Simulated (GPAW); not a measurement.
LiBr (honeycomb monolayer), treated twice.

The cell holds 2 atoms: 1 Li and 1 Br. Cell: a = 4.156 Å, b = 4.156 Å, c = 11.400 Å, α = 90.0°, β = 90.0°, γ = 120.0°. Vacuum lies along c.

```
Li Br
1.0
     4.15553    0.00000    0.00000
    -2.07777    3.59880    0.00000
     0.00000    0.00000   11.40000
Li Br
1 1
Direct
  0.33333 0.66667 0.49850
  0.66667 0.33333 0.50150
```

The structure was relaxed with LDA. The runs that relaxed it are not among those shown.

The first (GPAW, one-shot HSE06 on LDA, PAW, 9×9×1 mesh, static) moved the gap on the mesh from 5.25 eV to 6.49 eV.

**Question.** What gap does the second give (GPAW, one-shot Hartree-Fock on LDA, PAW, 9×9×1 mesh, static)?

12.21 eV, that is +5.71 eV from the first. Without screening, exchange opens the gap far too much.

Wall times in the study that this comes from, which may hold more runs than are used here (GPAW, LiBr, 2 atoms, k-mesh 9×9×1, cutoff 600 eV), all on 4 MPI ranks of Arm Neoverse V1, shared host:

| run | level | wall time |
| --- | --- | --- |
| SCF | LDA | 5.7 s |
| hybrid levels | HSE06 on LDA | 4 s |
| hybrid levels | Hartree-Fock on LDA | 5.2 s |

Each time is that of one step. Some steps read the files of earlier runs, which need not all be listed here.

[Paths, hosts, dates, memory and timing lines, banners, echoed tables and standing remarks are left out of the program output.]

[Logs are printed without paths, hosts, clocks, repeated set-up lines and the standing remarks that a program may print on its own settings, such as how far it seeks lower states.]

[Runs of the session that timed out or met a known fault of the program may be left out.]

[Hosts, paths, dates, database ids (printed as entryN), source tags and the programs' standing remarks are cut or masked in the printed files.]
